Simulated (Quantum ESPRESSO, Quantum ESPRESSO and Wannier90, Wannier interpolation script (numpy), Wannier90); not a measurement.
# honeycomb sheet of Si: intrinsic spin Hall effect

How well does honeycomb sheet of Si turn a charge current into a spin current?

Main program and level: Quantum ESPRESSO and Wannier90; PBE, plane waves, spinors with spin–orbit coupling; Wannier interpolation.

## (1) Starting point

The cell holds 2 atoms: 2 Si. Its edges and angles: a = 3.649 Å, b = 3.649 Å, c = 13.700 Å, α = 90.0°, β = 90.0°, γ = 120.0°. own sheet built from covalent radii, 13 A of vacuum; start for a relaxation. Vacuum lies along c.

 

## (2) Coarse relaxation

The built sheet is only a guess, so atoms and in-plane cell are relaxed first, cheaply: no spin–orbit coupling and a coarse mesh. The height of the cell is held.

Input file relax.in:

```
&control
  calculation = 'vc-relax', prefix = 'w', outdir = './tmp', pseudo_dir = './pseudo', forc_conv_thr = 2e-03, etot_conv_thr = 1e-5, nstep = 45
/
&system
  ibrav = 0, nat = 2, ntyp = 1
  ecutwfc = 32
  occupations = 'smearing', smearing = 'fd', degauss = 0.003675
/
&electrons
  conv_thr = 1e-09, mixing_beta = 0.4, electron_maxstep = 100
/
&ions
/
&cell
  cell_dofree = '2Dxy', press_conv_thr = 2.0
/
CELL_PARAMETERS angstrom
 3.6490000000 0.0000000000 0.0000000000
 -1.8245000000 3.1601270000 0.0000000000
 0.0000000000 0.0000000000 13.7000000000
ATOMIC_SPECIES
 Si 1.0 Si.upf
ATOMIC_POSITIONS crystal
 Si 0.3333333300 0.6666666700 0.5255474500
 Si 0.6666666700 0.3333333300 0.4744525500
K_POINTS automatic
 5 5 1 0 0 0
```

Command:

```sh
$ OMP_NUM_THREADS=1 mpirun -n 4 pw.x -nk 4 -in relax.in > relax.out
```

The log of the run:

```text
[excerpt: banner, timings and solver notes left out]
Program PWSCF v.7.5 starts
     bravais-lattice index     =            0
     lattice parameter (alat)  =       6.8956  a.u.
     unit-cell volume          =    1066.0942 (a.u.)^3
     number of atoms/cell      =            2
     number of atomic types    =            1
     number of electrons       =         8.00
     number of Kohn-Sham states=            8
[...]
Called by electrons:
     Called by c_bands:
     Called by *egterg:
     Called by h_psi:
                                        0.00s GPU  (     756 calls)
     General routines
     Parallel routines
=------------------------------------------------------------------------------=
   JOB DONE.
=------------------------------------------------------------------------------=
=------------------------------------------------------------------------------=
   JOB DONE.
=------------------------------------------------------------------------------=
[key lines of the parts left out:]
!    total energy              =     -16.82806893 Ry
the Fermi energy is    -2.1450 ev
convergence has been achieved in  10 iterations
```

It took 8.7 s on 4 MPI ranks of Arm Neoverse V2, shared host.

Over 11 geometries the lattice constant goes from 3.649 to 3.871 Å and the thickness between the outer atoms from 0.70 to 0.44 Å; the total force ends at 0.0025 eV/Å.

## (3) Relaxation

A finer mesh and a tighter force limit finish the relaxation; a new start also renews the basis for the changed cell.

Input file relax.in:

```
&control
  calculation = 'vc-relax', prefix = 'w', outdir = './tmp', pseudo_dir = './pseudo', forc_conv_thr = 4e-04, etot_conv_thr = 1e-5, nstep = 45
/
&system
  ibrav = 0, nat = 2, ntyp = 1
  ecutwfc = 32
  occupations = 'smearing', smearing = 'fd', degauss = 0.003675
/
&electrons
  conv_thr = 1e-09, mixing_beta = 0.4, electron_maxstep = 100
/
&ions
/
&cell
  cell_dofree = '2Dxy', press_conv_thr = 0.5
/
CELL_PARAMETERS angstrom
 3.8706815977 0.0000000000 0.0000000000
 -1.9353407989 3.3521085936 0.0000000000
 0.0000000000 0.0000000000 13.7000000000
ATOMIC_SPECIES
 Si 1.0 Si.upf
ATOMIC_POSITIONS crystal
 Si 0.3333333333 0.6666666667 0.5162158498
 Si 0.6666666667 0.3333333333 0.4837841502
K_POINTS automatic
 7 7 1 0 0 0
```

The log of the run:

```text
[excerpt: banner, timings and solver notes left out]
[banner, memory and clock lines left out]
     bravais-lattice index     =            0
     lattice parameter (alat)  =       7.3145  a.u.
     unit-cell volume          =    1199.5620 (a.u.)^3
     number of atoms/cell      =            2
     number of atomic types    =            1
     number of electrons       =         8.00
     number of Kohn-Sham states=            8
[...]
total   stress  (Ry/bohr**3)                   (kbar)     P=       -0.29
  -0.00000279  -0.00000000  -0.00000000           -0.41       -0.00       -0.00
  -0.00000000  -0.00000279  -0.00000000           -0.00       -0.41       -0.00
   0.00000000   0.00000000  -0.00000043            0.00        0.00       -0.06
     XML data file, charge density, pseudopotentials, collected wavefunctions
                                        0.00s GPU  (     165 calls)
                                        0.00s GPU  (     165 calls)
[key lines of the parts left out:]
!    total energy              =     -16.83095894 Ry
the Fermi energy is    -2.1258 ev
convergence has been achieved in   8 iterations
```

The job ended after 3.2 s (4 MPI ranks).

Over 1 geometries the lattice constant goes from 3.871 to 3.871 Å and the thickness between the outer atoms from 0.44 to 0.44 Å; the total force ends at 0.012 eV/Å.

## (4) The state with spin–orbit coupling

Without spin–orbit coupling the spin Hall conductivity of a non-magnetic crystal vanishes, so the run uses two-component states. It also sets the energy scale for the windows of the Wannier step.

Input file scf.in:

```
&control
  calculation = 'scf', prefix = 'w', outdir = './tmp', pseudo_dir = './pseudo'
/
&system
  ibrav = 0, nat = 2, ntyp = 1
  ecutwfc = 31
  occupations = 'smearing', smearing = 'fd', degauss = 0.003675
  nbnd = 19
  noncolin = .true., lspinorb = .true.
/
&electrons
  conv_thr = 1e-09, mixing_beta = 0.4, mixing_mode = 'plain', electron_maxstep = 100
/
CELL_PARAMETERS angstrom
 3.87068160 0.00000000 0.00000000
 -1.93534080 3.35210859 0.00000000
 0.00000000 0.00000000 13.70000000
ATOMIC_SPECIES
 Si 1.0 Si.upf
ATOMIC_POSITIONS crystal
 Si 0.33333333 0.66666667 0.51621585
 Si 0.66666667 0.33333333 0.48378415
K_POINTS automatic
 6 6 1 0 0 0
```

Command:

```sh
$ OMP_NUM_THREADS=1 mpirun -n 4 pw.x -nk 4 -in scf.in > scf.out
```

The log of the run:

```text
[excerpt: banner, timings and solver notes left out]
[banner, memory and clock lines left out]
     bravais-lattice index     =            0
     lattice parameter (alat)  =       7.3145  a.u.
     unit-cell volume          =    1199.5620 (a.u.)^3
     number of atoms/cell      =            2
     number of atomic types    =            1
     number of electrons       =         8.00
     number of Kohn-Sham states=           19
     kinetic-energy cutoff     =      31.0000  Ry
     charge density cutoff     =     124.0000  Ry
     scf convergence threshold =      1.0E-09
     mixing beta               =       0.4000
     number of iterations used =            8  plain     mixing
     Exchange-correlation= PBE
                           (   1   4   3   4   0   0   0)
     Non magnetic calculation with spin-orbit
     celldm(1)=   7.314528  celldm(2)=   0.000000  celldm(3)=   0.000000
     celldm(4)=   0.000000  celldm(5)=   0.000000  celldm(6)=   0.000000
     crystal axes: (cart. coord. in units of alat)
               a(1) = (   1.000000   0.000000   0.000000 )
               a(2) = (  -0.500000   0.866025   0.000000 )
               a(3) = (   0.000000   0.000000   3.539428 )
     reciprocal axes: (cart. coord. in units 2 pi/alat)
               b(1) = (  1.000000  0.577350 -0.000000 )
               b(2) = (  0.000000  1.154701  0.000000 )
               b(3) = (  0.000000 -0.000000  0.282532 )
     PseudoPot. # 1 for Si read from file:
     ./pseudo/Si.upf
     Pseudo is Norm-conserving + core correction, Zval =  4.0
     Generated using ONCVPSP code by D. R. Hamann
     atomic species   valence    mass     pseudopotential
     Si                4.00     1.00000     Si( 1.00)
     12 Sym. Ops., with inversion, found
   Cartesian axes
     site n.     atom                  positions (alat units)
         1        Si     tau(   1) = (  -0.0000000   0.5773503   1.8271090  )
         2        Si     tau(   2) = (   0.5000000   0.2886751   1.7123193  )
     number of k points=     7  Fermi-Dirac smearing, width (Ry)=  0.0037
                       cart. coord. in units 2pi/alat
        k(    1) = (   0.0000000   0.0000000   0.0000000), wk =   0.0277778
        k(    2) = (   0.0000000   0.1924501   0.0000000), wk =   0.1666667
        k(    3) = (   0.0000000   0.3849002   0.0000000), wk =   0.1666667
        k(    4) = (   0.0000000  -0.5773503   0.0000000), wk =   0.0833333
        k(    5) = (   0.1666667   0.2886751   0.0000000), wk =   0.1666667
        k(    6) = (   0.1666667   0.4811252   0.0000000), wk =   0.3333333
        k(    7) = (   0.3333333   0.5773503   0.0000000), wk =   0.0555556
[... cut ...]
     estimated scf accuracy    <       0.00000002 Ry
     iteration #  8     ecut=    31.00 Ry     beta= 0.40
     total energy              =     -16.82843974 Ry
     estimated scf accuracy    <          3.9E-09 Ry
     iteration #  9     ecut=    31.00 Ry     beta= 0.40
     End of self-consistent calculation
          k = 0.0000 0.0000 0.0000 (  3537 PWs)   bands (ev):
   -13.1807 -13.1807  -5.2549  -5.2549  -3.3821  -3.3821  -3.3482  -3.3482
    -0.2709  -0.2709   0.4989   0.4989   0.8582   0.8582   0.8773   0.8773
     2.4978   2.4979   2.6774
          k = 0.0000 0.1925 0.0000 (  3517 PWs)   bands (ev):
   -12.8595 -12.8595  -5.4083  -5.4083  -4.7495  -4.7495  -3.8382  -3.8382
    -0.0087  -0.0087   0.6759   0.6759   1.9598   1.9598   1.9797   1.9797
     2.6829   2.6833   2.8568
          k = 0.0000 0.3849 0.0000 (  3493 PWs)   bands (ev):
   -11.9365 -11.9365  -7.7734  -7.7734  -4.4913  -4.4913  -3.9969  -3.9969
    -0.8177  -0.8177  -0.0791  -0.0791   2.4233   2.4233   3.8934   3.8934
     4.1726   4.1727   4.3250
          k = 0.0000-0.5774 0.0000 (  3470 PWs)   bands (ev):
   -10.9648 -10.9648  -9.2986  -9.2986  -4.7442  -4.7442  -3.1147  -3.1147
    -1.4603  -1.4603  -1.0128  -1.0128   3.4884   3.4884   4.3320   4.3320
     4.5408   4.5408   5.2501
          k = 0.1667 0.2887 0.0000 (  3485 PWs)   bands (ev):
   -12.2323 -12.2323  -6.9683  -6.9683  -4.9031  -4.9031  -4.2568  -4.2568
     0.2996   0.2996   1.2407   1.2407   1.3796   1.3796   2.3670   2.3670
     3.4252   3.4257   4.1280
          k = 0.1667 0.4811 0.0000 (  3489 PWs)   bands (ev):
   -11.0987 -11.0987  -8.8511  -8.8511  -5.7240  -5.7240  -3.1885  -3.1885
    -1.0974  -1.0974   0.7989   0.7989   2.7710   2.7710   3.4220   3.4220
     4.1512   4.1512   5.1180
          k = 0.3333 0.5774 0.0000 (  3480 PWs)   bands (ev):
    -9.9411  -9.9411  -9.9352  -9.9352  -6.5678  -6.5678  -2.0991  -2.0991
    -2.0976  -2.0976   1.9310   1.9310   3.5580   3.5580   3.9673   3.9673
     3.9874   3.9874   5.1162
     the Fermi energy is    -2.0983 ev
!    total energy              =     -16.82843974 Ry
     estimated scf accuracy    <          7.9E-11 Ry
     smearing contrib. (-TS)   =      -0.00056607 Ry
     internal energy E=F+TS    =     -16.82787367 Ry
     The total energy is F=E-TS. E is the sum of the following terms:
     one-electron contribution =     -47.18451882 Ry
     hartree contribution      =      24.64668371 Ry
     xc contribution           =      -6.02212103 Ry
     ewald contribution        =      11.73208247 Ry
     convergence has been achieved in   9 iterations
     XML data file, charge density, pseudopotentials, collected wavefunctions
                                        0.00s GPU  (      92 calls)
                                        0.00s GPU  (      92 calls)
```

Run time: 4.1 s. Hardware: 4 MPI ranks; 16 s of CPU time.

Numbers from this step:

```
Fermi energy : -2.098 eV
```

The run, held to time reversal, converged; its Fermi energy lies at -2.10 eV on this program's zero.

## (5) Reference path

A path that lies mostly off the mesh serves as the test of the interpolation.

Input file bands.in:

```
&control
  calculation = 'bands', prefix = 'w', outdir = './tmp', pseudo_dir = './pseudo', verbosity = 'low'
/
&system
  ibrav = 0, nat = 2, ntyp = 1
  ecutwfc = 31
  occupations = 'smearing', smearing = 'fd', degauss = 0.003675
  nbnd = 19
  noncolin = .true., lspinorb = .true.
/
&electrons
  conv_thr = 1e-09, mixing_beta = 0.4, mixing_mode = 'plain', electron_maxstep = 100, diago_full_acc = .true.
/
CELL_PARAMETERS angstrom
 3.87068160 0.00000000 0.00000000
 -1.93534080 3.35210859 0.00000000
 0.00000000 0.00000000 13.70000000
ATOMIC_SPECIES
 Si 1.0 Si.upf
ATOMIC_POSITIONS crystal
 Si 0.33333333 0.66666667 0.51621585
 Si 0.66666667 0.33333333 0.48378415
K_POINTS crystal_b
4
 0.00000000 0.00000000 0.00000000 10
 0.50000000 0.00000000 0.00000000 10
 0.33333333 0.33333333 0.00000000 10
 0.00000000 0.00000000 0.00000000 10
```

Command:

```sh
$ OMP_NUM_THREADS=1 mpirun -n 4 pw.x -nk 4 -in bands.in > bands.out
```

The log of the run:

```text
[excerpt: banner, timings and solver notes left out]
[banner, memory and clock lines left out]
     bravais-lattice index     =            0
     lattice parameter (alat)  =       7.3145  a.u.
     unit-cell volume          =    1199.5620 (a.u.)^3
     number of atoms/cell      =            2
     number of atomic types    =            1
     number of electrons       =         8.00
     number of Kohn-Sham states=           19
     kinetic-energy cutoff     =      31.0000  Ry
     charge density cutoff     =     124.0000  Ry
     Exchange-correlation= PBE
[...]
2.6689   2.6689   2.7431
          k = 0.0333 0.0577 0.0000 (  3527 PWs)   bands (ev):
   -13.1420 -13.1420  -5.2268  -5.2268  -3.6863  -3.6863  -3.4386  -3.4386
    -0.0063  -0.0063   0.5255   0.5255   0.8426   0.8426   1.0339   1.0339
     2.5407   2.5407   2.7015
          k = 0.0000 0.0000 0.0000 (  3537 PWs)   bands (ev):
   -13.1808 -13.1808  -5.2550  -5.2550  -3.3823  -3.3823  -3.3483  -3.3483
    -0.2710  -0.2710   0.4989   0.4989   0.8581   0.8581   0.8772   0.8772
     2.4978   2.4978   2.6774
     XML data file, pseudopotentials, collected wavefunctions
                                        0.00s GPU  (     623 calls)
                                        0.00s GPU  (     623 calls)
```

The job ended after 17 s (4 MPI ranks; 68 s of CPU time).

## (6) Non-self-consistent run

This interface needs every point of a uniform mesh, without symmetry, and many empty states for the outer window.

Input file nscf.in:

```
&control
  calculation = 'nscf', prefix = 'w', outdir = './tmp', pseudo_dir = './pseudo', verbosity = 'low'
/
&system
  ibrav = 0, nat = 2, ntyp = 1
  ecutwfc = 31
  occupations = 'smearing', smearing = 'fd', degauss = 0.003675
  nbnd = 54
  noncolin = .true., lspinorb = .true.
  nosym = .true., noinv = .true.
/
&electrons
  conv_thr = 1e-09, mixing_beta = 0.4, mixing_mode = 'plain', electron_maxstep = 100, diago_full_acc = .true.
/
CELL_PARAMETERS angstrom
 3.87068160 0.00000000 0.00000000
 -1.93534080 3.35210859 0.00000000
 0.00000000 0.00000000 13.70000000
ATOMIC_SPECIES
 Si 1.0 Si.upf
ATOMIC_POSITIONS crystal
 Si 0.33333333 0.66666667 0.51621585
 Si 0.66666667 0.33333333 0.48378415
K_POINTS crystal
16
 0.0000000000 0.0000000000 0.0000000000 0.06250000
 0.0000000000 0.2500000000 0.0000000000 0.06250000
 0.0000000000 0.5000000000 0.0000000000 0.06250000
 ... (the rest of the uniform mesh)
```

Command:

```sh
$ OMP_NUM_THREADS=1 mpirun -n 4 pw.x -nk 4 -in nscf.in > nscf.out
```

The log of the run:

```text
[excerpt: banner, timings and solver notes left out]
[banner, memory and clock lines left out]
     bravais-lattice index     =            0
     lattice parameter (alat)  =       7.3145  a.u.
     unit-cell volume          =    1199.5620 (a.u.)^3
     number of atoms/cell      =            2
     number of atomic types    =            1
     number of electrons       =         8.00
     number of Kohn-Sham states=           54
     kinetic-energy cutoff     =      31.0000  Ry
     charge density cutoff     =     124.0000  Ry
[...]
3.3098   3.3098   5.0412   5.0412   5.3141   5.3141   6.0979   6.0979
     7.0199   7.0199   7.7614   7.7614   8.0439   8.0439   8.2206   8.2206
     8.3574   8.3574   8.3844   8.3844   8.5655   8.5655   9.0625   9.0625
     9.6853   9.6853  10.7189  10.7189  10.7930  10.7930  11.5283  11.5283
    11.5546  11.5546  12.1289  12.1289  12.4710  12.4710
     the Fermi energy is    -2.2820 ev
     (compare with:    -2.0983 eV, computed in scf)
     XML data file, pseudopotentials, collected wavefunctions
                                        0.00s GPU  (     373 calls)
                                        0.00s GPU  (     373 calls)
```

The job ended after 27 s (4 MPI ranks; 1.8 min of CPU time).

## (7) Overlaps, projections and spin matrices

Overlaps between neighbouring points give spreads and the position operator; the spin matrices serve the spin current.

Input file pw2wan.in:

```
&inputpp
  outdir = './tmp', prefix = 'w', seedname = 'w'
  write_mmn = .true., write_amn = .true., write_spn = .true., spn_formatted = .true.
/
```

Command:

```sh
$ OMP_NUM_THREADS=1 mpirun -n 4 pw2wannier90.x -in pw2wan.in > pw2wannier90.out
```

The log of the run:

```text
[excerpt: banner, timings and solver notes left out]
[banner, memory and clock lines left out]
     Reading nscf_save data
     ./tmp/w.save/
     IMPORTANT: XC functional enforced from input :
     Exchange-correlation= PBE
                           (   1   4   3   4   0   0   0)
     Any further DFT definition will be discarded
     Please, verify this is what you really want
     Reading collected, re-writing distributed wavefunctions
      Spin CASE ( non-collinear )
  Wannier mode is: standalone
  -----------------
  *** Reading nnkp
  -----------------
[...]
-0.000005    0.577353    1.827124  1  1  1    1.000000
[... cut ...]
  *** Compute  A projections
  Number of local k points =       16
  AMN calculated
  ---------------
  *** Compute  M
  ---------------
  Number of local k points =       16
  MMN calculated
  ------------------
  *** Compute  Spin
  ------------------
  Number of local k points =       16
  SPIN calculated
  *** Orbital terms are not computed
  *** SHC terms are not computed
  ----------------
  *** Write bands
  ----------------
  *** Plot info is not printed
  *** Parity info is not printed
  ------------
  *** Stop pp
  ------------
     Internal routines:
     Internal routines:
```

The job ended after 4.9 s (4 MPI ranks; 19 s of CPU time).

(Continued in part 2 of 3.)

[Logs and program files are shortened in this print: banners, set-up blocks, solver, clock and traceback lines can be left out without a mark of their own.]

[Logs are printed without paths, hosts, clocks, repeated set-up lines and the standing remarks that a program may print on its own settings, such as how far it seeks lower states.]

[Hosts, paths, dates, database ids (printed as entryN), source tags and the programs' standing remarks are cut or masked in the printed files.]

[Where a cell is said to come from a database of computed structures, the database is the Materials Project.]

[Lattice constants of own cells that a recipe calls measured were typed without a cited source.]
